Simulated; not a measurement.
## 1T-BiSBr monolayer: gap against applied field, fitted and tested on a withheld row

System: 1T-BiSBr monolayer, 1 Br, 1 Bi and 1 S in the cell. Cell as run: a = 3.990, b = 3.990, c = 21.333 Å, angles 90.0, 90.0, 120.0°, 3 atoms. From the study “1T-BiSBr monolayer in a perpendicular field”.

Method: plane-wave DFT, LDA, built-in PAW; response to a field along the normal, atoms held. Semilocal functionals give gaps that are too small, and excitons are not included. The field series itself is without spin-orbit coupling.

The smaller of the gaps on the path and on the k-mesh, counted as 0 under 0.03 eV.

Computed values, one withheld:

```tsv
applied field (V/Å)	gap (eV)
-0.05	1.6731
0	1.6689
0.05	?
0.1	1.6604
0.2	1.6517
0.3	1.6428
```

Q: Fit the rows given and predict the gap at applied field = 0.05 V/Å.

**Law.** A field shifts band edges to first order where they sit on different layers and to second order through mixing, so the gap is fitted as a parabola in the field. In symbols, E_g = c0 + c1 F + c2 F², with gap in eV.

**Fit.** Least squares on 5 rows gives c0 = 1.66891, c1 = -0.084156 and c2 = -0.0095638.

```tsv
applied field (V/Å)	computed	fit	computed − fit
-0.05	1.6731	1.67309	0.00001
0	1.6689	1.66891	-0.00001
0.1	1.6604	1.66040	0.00000
0.2	1.6517	1.65170	0.00000
0.3	1.6428	1.64280	0.00000
```

The linear term is -0.0842 eV per V/Å and the quadratic one -0.00956 eV per (V/Å)².

**Prediction.** At applied field = 0.05 V/Å the law predicts 1.66468 eV. The computed value is 1.6647 eV, within one unit of its last digit of the prediction. The row lies between fitted rows, so this is an interpolation. The miss is of the size of the rounding of the printed values.

Measured cost of this study's runs, whether or not they are used above (LDA, BiSBr, 3 atoms, k-mesh 12×12×1, cutoff 420 eV), all on 4 threads of Arm Neoverse N1, shared host:

| run | runs | wall time |
| --- | --- | --- |
| SCF, bands and DOS | 2 | 29 s each |
| SCF and bands | 4 | 17 to 20 s each |

[Logs are printed without paths, hosts, clocks, repeated set-up lines and the standing remarks that a program may print on its own settings, such as how far it seeks lower states.]

[Hosts, paths, dates, database ids (printed as entryN), source tags and the programs' standing remarks are cut or masked in the printed files.]

[Maps of the electrostatic potential energy from the program leave out the sawtooth potential of an applied field or a dipole correction, so their vacuum need not be flat; planar profiles and work functions include it.]
